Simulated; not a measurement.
# TiO2 monolayer (2H), mode at Γ of 300.6i cm⁻¹, pattern of space group no. 8: energy from the parent against largest atomic shift, fitted and tested on a withheld row

System: TiO2 monolayer (2H), mode at Γ of 300.6i cm⁻¹, pattern of space group no. 8, 1 Ti and 2 O in the cell. Cell as run: a = 2.882, b = 2.882, c = 28.700 Å, angles 90.0, 90.0, 120.0°, 3 atoms. From the study “TiO2 monolayer (2H): a soft mode frozen in”.

Method: DFT PBE, scalar-relativistic, plane waves, PAW. Settings shared by all rows: cutoff 420 eV. Each path keeps the symmetry of its pattern, so a lower phase may lie along a pattern not tried. In a sheet or slab the interpolated bending branch near Γ is rough, since the rotational sum rule isn't imposed. The starting cell was built on a prototype and not taken from a measurement.

The table, with one value held back:

| largest atomic shift (Å) | energy from the parent (meV/atom) |
| --- | --- |
| 0 | 0.00 |
| 0.04 | -2.76 |
| 0.08 | -10.19 |
| 0.14 | -25.56 |
| 0.22 | ? |
| 0.32 | -37.54 |
| 0.45 | 41.53 |

Fit the rows given and predict the energy from the parent at largest atomic shift = 0.22 Å.

**Law.** Measured from the parent, where it is zero, the energy is expanded in even powers of the amplitude, as for a mode whose two signs are alike. In symbols, E = c2 u² + c4 u⁴ + c6 u⁶, with energy from the parent in meV/atom.

**Fit.** Least squares on 5 rows gives c2 = -1604.68, c4 = 15319 and c6 = -31515.5.

| largest atomic shift (Å) | computed | fit | computed − fit |
| --- | --- | --- | --- |
| 0.04 | -2.76 | -2.528 | -0.232 |
| 0.08 | -10.19 | -9.651 | -0.539 |
| 0.14 | -25.56 | -25.804 | 0.244 |
| 0.32 | -37.54 | -37.527 | -0.013 |
| 0.45 | 41.53 | 41.530 | 0.000 |

The quadratic term is negative, so the parent is unstable along this mode; the fit's minimum lies at u = 0.256 Å, 48.2 meV/atom down.

**Prediction.** At largest atomic shift = 0.22 Å the law predicts -45.354 meV/atom. The computed value is -42.26 meV/atom, 3.094 above the prediction (6.8 % of it). The row lies between fitted rows, so this is an interpolation. The miss is 11 times the rms residual of the fit, 0.284.

So the prediction fails: the law follows the fitted rows but not this one.

Wall times in the study that this comes from, which may hold more runs than are used here (PBE, TiO2, 3 atoms, cutoff 420 eV), all on 8 threads of Arm Neoverse V1, shared host:

| run | k-mesh | q-mesh | runs | wall time |
| --- | --- | --- | --- | --- |
| SCF | 9×9×1 | – | 1 | 1.1 s |
| cell relaxation | 9×9×1 | – | 1 | 8.9 s |
| cell relaxation | 12×12×1 | – | 2 | 3.6 to 4 s each |
| DFPT phonons and Raman tensors | 12×12×1 | – | 1 | 83 s |
| DFPT phonons | 12×12×1 | 6×6×1 | 1 | 3.5 min |
| SCF | 12×12×1 | – | 7 | 1.1 to 3.6 s each |

[Hosts, paths, dates, database ids (printed as entryN), source tags and the programs' standing remarks are cut or masked in the printed files.]
